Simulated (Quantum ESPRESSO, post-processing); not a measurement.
# 1T-HfTe2, 2 layers, AA stacking: a series in the field along the normal, part 4 of 4

Wanted: a table for 1T-HfTe2, 2 layers, AA stacking against the field along the normal, and what can be fitted to it.

Quantum ESPRESSO 7.5; plane-wave DFT, PBE, GBRV ultrasoft pseudopotentials.

So far. Step 3 (SCF with pw.x, 0 V/Å): By band count these two levels touch or overlap: there is no gap, and they are no band edges. Step 5 (Band structure, 0 V/Å): By band count these two levels touch or overlap: there is no gap, and they are no band edges.

## (6) SCF with pw.x, 0.05 V/Å

File m1.scf.in:

```
&control
  prefix = 'm1.scf'
  outdir = './out'
  pseudo_dir = './pseudo'
  calculation = 'scf'
  tprnfor = .true.
  tefield = .true.
  dipfield = .true.
/
&system
  ibrav = 0
  nat = 6
  ntyp = 2
  ecutwfc = 40
  ecutrho = 200
  occupations = 'smearing'
  smearing = 'fd'
  degauss = 0.002
  edir = 3
  emaxpos = 0.97
  eopreg = 0.04
  eamp = 0.00097235
  nbnd = 30
/
&electrons
  conv_thr = 1e-09
  mixing_beta = 0.4
  electron_maxstep = 120
  mixing_mode = 'plain'
  startingpot = 'file'
/
ATOMIC_SPECIES
  Te  127.6000  te_pbe_v1.uspp.F.UPF
  Hf  178.4900  hf_pbe_v1.uspp.F.UPF
CELL_PARAMETERS angstrom
  3.90923743400000 0.00000000000000 0.00000000000000
  -1.95461871700000 3.38549892800000 0.00000000000000
  0.00000000000000 0.00000000000000 27.78629466000000
ATOMIC_POSITIONS crystal
  Te  0.666666666700 0.333333333300 0.316281089400
  Hf  0.000000000000 0.000000000000 0.380857464200
  Te  0.333333333300 0.666666666700 0.445076125700
  Te  0.666666666700 0.333333333300 0.554923874300
  Hf  0.000000000000 0.000000000000 0.619142535800
  Te  0.333333333300 0.666666666700 0.683718910600
K_POINTS automatic
  6 6 1 0 0 0
```

The run is started by

```bash
> cp -r out/m0.scf.save out/m1.scf.save
> OMP_NUM_THREADS=1 mpirun -n 4 pw.x -nk 2 -in m1.scf.in > m1.scf.out
```

The log of the run:

```text
[banner, memory and clock lines left out]
Program PWSCF v.7.5 starts
[...]
number of electrons       =        48.00
     number of Kohn-Sham states=           30
     kinetic-energy cutoff     =      40.0000  Ry
     charge density cutoff     =     200.0000  Ry
[...]
number of k points=    20  Fermi-Dirac smearing, width (Ry)=  0.0020
[...]
Dense  grid:   118569 G-vectors     FFT dimensions: (  36,  36, 240)
[...]
The initial density is read from file :
[...]
negative rho (up, down):  2.302E-01 0.000E+00
[...]
Starting wfcs are   42 randomized atomic wfcs
[...]
negative rho (up, down):  2.301E-01 0.000E+00
[...]
estimated scf accuracy    <       0.07059304 Ry
[...]
negative rho (up, down):  2.301E-01 0.000E+00
[...]
estimated scf accuracy    <      57.62534453 Ry
[...]
negative rho (up, down):  2.301E-01 0.000E+00
[...]
estimated scf accuracy    <       0.02669696 Ry
[...]
negative rho (up, down):  2.301E-01 0.000E+00
[...]
estimated scf accuracy    <       0.02140438 Ry
[...]
negative rho (up, down):  2.301E-01 0.000E+00
[...]
estimated scf accuracy    <       0.01136884 Ry
[...]
negative rho (up, down):  2.301E-01 0.000E+00
[...]
estimated scf accuracy    <       0.00772921 Ry
[...]
negative rho (up, down):  2.301E-01 0.000E+00
[...]
estimated scf accuracy    <       0.00422621 Ry
[...]
negative rho (up, down):  2.301E-01 0.000E+00
[...]
estimated scf accuracy    <       0.00257088 Ry
[...]
negative rho (up, down):  2.301E-01 0.000E+00
[...]
estimated scf accuracy    <       0.00224930 Ry
[...]
negative rho (up, down):  2.302E-01 0.000E+00
[...]
estimated scf accuracy    <       0.00218472 Ry
[...]
negative rho (up, down):  2.302E-01 0.000E+00
[...]
estimated scf accuracy    <       0.00007173 Ry
[...]
negative rho (up, down):  2.302E-01 0.000E+00
[...]
estimated scf accuracy    <       0.00009053 Ry
[...]
negative rho (up, down):  2.303E-01 0.000E+00
[...]
estimated scf accuracy    <       0.00025584 Ry
[...]
negative rho (up, down):  2.302E-01 0.000E+00
[...]
estimated scf accuracy    <       0.00033545 Ry
[...]
negative rho (up, down):  2.302E-01 0.000E+00
[...]
estimated scf accuracy    <       0.00002539 Ry
[...]
negative rho (up, down):  2.302E-01 0.000E+00
[...]
estimated scf accuracy    <       0.00000086 Ry
[...]
negative rho (up, down):  2.302E-01 0.000E+00
[...]
estimated scf accuracy    <       0.00000271 Ry
[...]
negative rho (up, down):  2.302E-01 0.000E+00
[...]
estimated scf accuracy    <       0.00000160 Ry
[...]
negative rho (up, down):  2.302E-01 0.000E+00
[...]
estimated scf accuracy    <       0.00000001 Ry
[...]
negative rho (up, down):  2.302E-01 0.000E+00
[...]
estimated scf accuracy    <       0.00000003 Ry
[...]
negative rho (up, down):  2.302E-01 0.000E+00
[...]
estimated scf accuracy    <          5.6E-09 Ry
[...]
negative rho (up, down):  2.302E-01 0.000E+00
[...]
Computed dipole along edir(3) :
        Dipole                0.0876 Ry au,          0.2227 Debye
        Dipole field          0.0004 Ry au,
        E field amplitude [Ha a.u.]:  9.7235E-04
        Potential amp.        0.0533 Ry
        Total length         50.4081 bohr
[...]
the Fermi energy is     1.5033 ev
!    total energy              =    -424.28500481 Ry
     estimated scf accuracy    <          2.4E-10 Ry
     smearing contrib. (-TS)   =      -0.00034729 Ry
     internal energy E=F+TS    =    -424.28465752 Ry
[...]
one-electron contribution =   -1725.45356042 Ry
     hartree contribution      =     866.29892685 Ry
     xc contribution           =    -209.29132570 Ry
     ewald contribution        =     644.16143324 Ry
     electric field correction =      -0.00013150 Ry
     convergence has been achieved in  22 iterations
     negative rho (up, down):  2.302E-01 0.000E+00
[...]
Total force =     0.007265     Total SCF correction =     0.000054
[...]
```

Run time: 78 s. Hardware: 4 MPI ranks of Arm Neoverse V2, shared host; peak memory 1.1 GiB; 5.2 min of CPU time.

Read from the output:

* free energy: -5772.6916 eV
* energy at zero smearing: -5772.6892 eV
* Fermi energy: 1.503 eV
* dipole along the normal: 0.04636 e·Å
* valence top, on the run's zero: 2.006 eV
* conduction bottom, on the run's zero: 1.399 eV

By band count these two levels touch or overlap: there is no gap, and they are no band edges.

## (7) SCF with pw.x, 0.4 V/Å

m9.scf.in, as its differences from the input of step 6:

```diff
@@ -1,3 +1,3 @@
 &control
-  prefix = 'm1.scf'
+  prefix = 'm9.scf'
   outdir = './out'
@@ -21,3 +21,3 @@
   eopreg = 0.04
-  eamp = 0.00097235
+  eamp = 0.00777876
   nbnd = 30
```

The run is started by

```bash
> cp -r out/m0.scf.save out/m9.scf.save
> OMP_NUM_THREADS=1 mpirun -n 4 pw.x -nk 2 -in m9.scf.in > m9.scf.out
```

The log of the run:

```text
[banner, memory and clock lines left out]
Program PWSCF v.7.5 starts
[...]
number of electrons       =        48.00
     number of Kohn-Sham states=           30
     kinetic-energy cutoff     =      40.0000  Ry
     charge density cutoff     =     200.0000  Ry
[...]
number of k points=    20  Fermi-Dirac smearing, width (Ry)=  0.0020
[...]
Dense  grid:   118569 G-vectors     FFT dimensions: (  36,  36, 240)
[...]
The initial density is read from file :
[...]
negative rho (up, down):  2.302E-01 0.000E+00
[...]
Starting wfcs are   42 randomized atomic wfcs
[...]
negative rho (up, down):  2.284E-01 0.000E+00
[...]
estimated scf accuracy    <      16.07409533 Ry
[...]
negative rho (up, down):  2.253E-01 0.000E+00
[...]
estimated scf accuracy    <    3275.57935848 Ry
[...]
negative rho (up, down):  2.258E-01 0.000E+00
[...]
estimated scf accuracy    <     392.63354141 Ry
[...]
negative rho (up, down):  2.271E-01 0.000E+00
[...]
estimated scf accuracy    <       4.86574501 Ry
[...]
negative rho (up, down):  2.276E-01 0.000E+00
[...]
estimated scf accuracy    <       0.86318540 Ry
[...]
negative rho (up, down):  2.279E-01 0.000E+00
[...]
estimated scf accuracy    <       0.10382066 Ry
[...]
negative rho (up, down):  2.281E-01 0.000E+00
[...]
estimated scf accuracy    <       0.07775298 Ry
[...]
negative rho (up, down):  2.285E-01 0.000E+00
[...]
estimated scf accuracy    <       0.08542334 Ry
[...]
negative rho (up, down):  2.292E-01 0.000E+00
[...]
estimated scf accuracy    <       0.08438710 Ry
[...]
negative rho (up, down):  2.301E-01 0.000E+00
[...]
estimated scf accuracy    <       0.07777134 Ry
[...]
negative rho (up, down):  2.312E-01 0.000E+00
[...]
estimated scf accuracy    <       0.03991583 Ry
[...]
negative rho (up, down):  2.306E-01 0.000E+00
[...]
estimated scf accuracy    <       0.00406061 Ry
[...]
negative rho (up, down):  2.303E-01 0.000E+00
[...]
estimated scf accuracy    <       0.00466260 Ry
[...]
negative rho (up, down):  2.302E-01 0.000E+00
[...]
estimated scf accuracy    <       0.00190653 Ry
[...]
negative rho (up, down):  2.301E-01 0.000E+00
[...]
estimated scf accuracy    <       0.00003106 Ry
[...]
negative rho (up, down):  2.302E-01 0.000E+00
[...]
estimated scf accuracy    <       0.00007069 Ry
[...]
negative rho (up, down):  2.302E-01 0.000E+00
[...]
estimated scf accuracy    <       0.00000128 Ry
[...]
negative rho (up, down):  2.302E-01 0.000E+00
[...]
estimated scf accuracy    <       0.00000032 Ry
[...]
negative rho (up, down):  2.302E-01 0.000E+00
[...]
estimated scf accuracy    <       0.00000007 Ry
[...]
negative rho (up, down):  2.302E-01 0.000E+00
[...]
estimated scf accuracy    <       0.00000001 Ry
[...]
negative rho (up, down):  2.302E-01 0.000E+00
[...]
estimated scf accuracy    <          1.4E-09 Ry
[...]
negative rho (up, down):  2.302E-01 0.000E+00
[...]
Computed dipole along edir(3) :
        Dipole                0.7021 Ry au,          1.7845 Debye
        Dipole field          0.0036 Ry au,
        E field amplitude [Ha a.u.]:  7.7788E-03
        Potential amp.        0.4258 Ry
        Total length         50.4081 bohr
[...]
the Fermi energy is     1.5504 ev
!    total energy              =    -424.29037902 Ry
     estimated scf accuracy    <          3.1E-10 Ry
     smearing contrib. (-TS)   =      -0.00035148 Ry
     internal energy E=F+TS    =    -424.29002754 Ry
[...]
one-electron contribution =   -1725.42919286 Ry
     hartree contribution      =     866.27687254 Ry
     xc contribution           =    -209.29071390 Ry
     ewald contribution        =     644.16143324 Ry
     electric field correction =      -0.00842655 Ry
     convergence has been achieved in  22 iterations
     negative rho (up, down):  2.302E-01 0.000E+00
[...]
Total force =     0.008143     Total SCF correction =     0.000041
[...]
```

It took 85 s on 4 MPI ranks; peak memory 1.1 GiB; 5.7 min of CPU time.

This step gave:

| Property | Result |
| --- | --- |
| free energy | -5772.7647 eV |
| energy at zero smearing | -5772.7623 eV |
| Fermi energy | 1.550 eV |
| dipole along the normal | 0.3715 e·Å |
| valence top, on the run's zero | 2.056 eV |
| conduction bottom, on the run's zero | 1.441 eV |

By band count these two levels touch or overlap: there is no gap, and they are no band edges.

## (8) Self-consistent run, -0.4 V/Å

m10.scf.in, as its differences from the input of step 7:

```diff
@@ -1,3 +1,3 @@
 &control
-  prefix = 'm9.scf'
+  prefix = 'm10.scf'
   outdir = './out'
@@ -21,3 +21,3 @@
   eopreg = 0.04
-  eamp = 0.00777876
+  eamp = -0.00777876
   nbnd = 30
```

The run is started by

```bash
> cp -r out/m0.scf.save out/m10.scf.save
> OMP_NUM_THREADS=1 mpirun -n 4 pw.x -nk 2 -in m10.scf.in > m10.scf.out
```

The log of the run:

```text
[banner, memory and clock lines left out]
Program PWSCF v.7.5 starts
[...]
number of electrons       =        48.00
     number of Kohn-Sham states=           30
     kinetic-energy cutoff     =      40.0000  Ry
     charge density cutoff     =     200.0000  Ry
[...]
number of k points=    20  Fermi-Dirac smearing, width (Ry)=  0.0020
[...]
Dense  grid:   118569 G-vectors     FFT dimensions: (  36,  36, 240)
[...]
The initial density is read from file :
[...]
negative rho (up, down):  2.302E-01 0.000E+00
[...]
Starting wfcs are   42 randomized atomic wfcs
[...]
negative rho (up, down):  2.284E-01 0.000E+00
[...]
estimated scf accuracy    <      15.54670837 Ry
[...]
negative rho (up, down):  2.254E-01 0.000E+00
[...]
estimated scf accuracy    <    3292.00526795 Ry
[...]
negative rho (up, down):  2.258E-01 0.000E+00
[...]
estimated scf accuracy    <     391.86084070 Ry
[...]
negative rho (up, down):  2.271E-01 0.000E+00
[...]
estimated scf accuracy    <       3.12160431 Ry
[...]
negative rho (up, down):  2.275E-01 0.000E+00
[...]
estimated scf accuracy    <       0.43356144 Ry
[...]
negative rho (up, down):  2.281E-01 0.000E+00
[...]
estimated scf accuracy    <       0.13161395 Ry
[...]
negative rho (up, down):  2.283E-01 0.000E+00
[...]
estimated scf accuracy    <       0.08398766 Ry
[...]
negative rho (up, down):  2.288E-01 0.000E+00
[...]
estimated scf accuracy    <       0.07786495 Ry
[...]
negative rho (up, down):  2.292E-01 0.000E+00
[...]
estimated scf accuracy    <       0.06697207 Ry
[...]
negative rho (up, down):  2.301E-01 0.000E+00
[...]
estimated scf accuracy    <       0.05260482 Ry
[...]
negative rho (up, down):  2.311E-01 0.000E+00
[...]
estimated scf accuracy    <       0.02694939 Ry
[...]
negative rho (up, down):  2.311E-01 0.000E+00
[...]
estimated scf accuracy    <       0.00367111 Ry
[...]
negative rho (up, down):  2.306E-01 0.000E+00
[...]
estimated scf accuracy    <       0.00274915 Ry
[...]
negative rho (up, down):  2.304E-01 0.000E+00
[...]
estimated scf accuracy    <       0.00079979 Ry
[...]
negative rho (up, down):  2.303E-01 0.000E+00
[...]
estimated scf accuracy    <       0.00033073 Ry
[...]
negative rho (up, down):  2.302E-01 0.000E+00
[...]
estimated scf accuracy    <       0.00007658 Ry
[...]
negative rho (up, down):  2.302E-01 0.000E+00
[...]
estimated scf accuracy    <       0.00000424 Ry
[...]
negative rho (up, down):  2.302E-01 0.000E+00
[...]
estimated scf accuracy    <       0.00000274 Ry
[...]
negative rho (up, down):  2.302E-01 0.000E+00
[...]
estimated scf accuracy    <       0.00000025 Ry
[...]
negative rho (up, down):  2.302E-01 0.000E+00
[...]
estimated scf accuracy    <       0.00000018 Ry
[...]
negative rho (up, down):  2.302E-01 0.000E+00
[...]
estimated scf accuracy    <       0.00000003 Ry
[...]
negative rho (up, down):  2.302E-01 0.000E+00
[...]
estimated scf accuracy    <       0.00000001 Ry
[...]
negative rho (up, down):  2.302E-01 0.000E+00
[...]
Computed dipole along edir(3) :
        Dipole               -0.7021 Ry au,         -1.7845 Debye
        Dipole field         -0.0036 Ry au,
        E field amplitude [Ha a.u.]: -7.7788E-03
        Potential amp.       -0.4258 Ry
        Total length         50.4081 bohr
[...]
the Fermi energy is     1.4296 ev
!    total energy              =    -424.29037897 Ry
     estimated scf accuracy    <          4.8E-10 Ry
     smearing contrib. (-TS)   =      -0.00035149 Ry
     internal energy E=F+TS    =    -424.29002749 Ry
[...]
one-electron contribution =   -1725.42924777 Ry
     hartree contribution      =     866.27691796 Ry
     xc contribution           =    -209.29070446 Ry
     ewald contribution        =     644.16143324 Ry
     electric field correction =      -0.00842645 Ry
     convergence has been achieved in  23 iterations
     negative rho (up, down):  2.302E-01 0.000E+00
[...]
Total force =     0.008140     Total SCF correction =     0.000031
[...]
```

Run time: 87 s. Hardware: 4 MPI ranks; peak memory 1.1 GiB.

Numbers from this step:

```
Fermi energy                         : 1.430 eV
dipole along the normal              : -0.3715 e·Å
valence top, on the run's zero       : 1.935 eV
conduction bottom, on the run's zero : 1.320 eV
```

By band count these two levels touch or overlap: there is no gap, and they are no band edges.

## (9) The series side by side

The series in one table, energies over the lowest:

```csv
the field along the normal,dipole (e Å),gap along the path (eV),"upper vacuum line at the top atoms, over the zero (eV)","lower vacuum line at the bottom atoms, over the zero (eV)",energy (eV)
-0.4 V/Å,-0.3715,-0.6149,5.268,4.274,0.0000
-0.3 V/Å,-0.2785,-0.6114,5.137,4.393,0.0325
-0.2 V/Å,-0.1856,-0.6088,5.009,4.513,0.0557
-0.1 V/Å,-0.09269,-0.6073,4.882,4.636,0.0696
-0.05 V/Å,-0.04639,-0.6069,4.82,4.697,0.0731
0 V/Å,-0,-0.6067,4.758,4.758,0.0743
0.05 V/Å,0.04636,-0.6068,4.697,4.82,0.0731
0.1 V/Å,0.09285,-0.6072,4.635,4.883,0.0696
0.2 V/Å,0.1856,-0.6087,4.513,5.009,0.0557
0.3 V/Å,0.2785,-0.6114,4.393,5.137,0.0325
0.4 V/Å,0.3715,-0.6149,4.274,5.268,0.0000
```

## (10) By hand

4πα/A = 180.95 × 0.9277 e Å²/V / 13.235 Å² = 12.68 Å.

In linear response the energy changes by −(p₀ + p)E/2: at 0.2 V/Å, −(-0.0000 + 0.1856) × 0.2/2 = -0.0186 eV; the runs give -0.0186 eV.

## (11) Results

| Item | Value |
| --- | --- |
| 4πα/A from the weak fields | 12.68 Å |
| gap along the path, at -0.4 V/Å and at 0.4 V/Å | -0.61, -0.61 eV |
| upper vacuum line at the top atoms, over the zero, at -0.4 V/Å and at 0.4 V/Å | 5.27, 4.27 eV |
| lower vacuum line at the bottom atoms, over the zero, at -0.4 V/Å and at 0.4 V/Å | 4.27, 5.27 eV |

**Reading.** The series holds 11 members; 4πα/A from the weak fields: 12.68 Å (PBE, GBRV ultrasoft). The strongest fields leave the weak-field line by 0.1 % of the induced dipole. From -0.4 V/Å to 0.4 V/Å the gap along the path goes from -0.61 to -0.61 eV by way of -0.61 at 0 V/Å. From -0.4 V/Å to 0.4 V/Å the upper vacuum line at the top atoms, over the zero falls from 5.27 to 4.27 eV. From -0.4 V/Å to 0.4 V/Å the lower vacuum line at the bottom atoms, over the zero rises from 4.27 to 5.27 eV. At every member the bands touch or overlap (a gap of zero or below by band count): the sheet is a semimetal or metal there, levels over a valence top are left blank, and fits across such a change are rough. Ions are held; semilocal gaps are too small; in strong fields empty levels can belong to the vacuum; one stacking.

[Logs are printed without paths, hosts, clocks, repeated set-up lines and the standing remarks that a program may print on its own settings, such as how far it seeks lower states.]

[Hosts, paths, dates, database ids (printed as entryN), source tags and the programs' standing remarks are cut or masked in the printed files.]

[Maps of the electrostatic potential energy from the unnamed code leave out the sawtooth potential of an applied field or a dipole correction, so their vacuum need not be flat; planar profiles and work functions include it.]
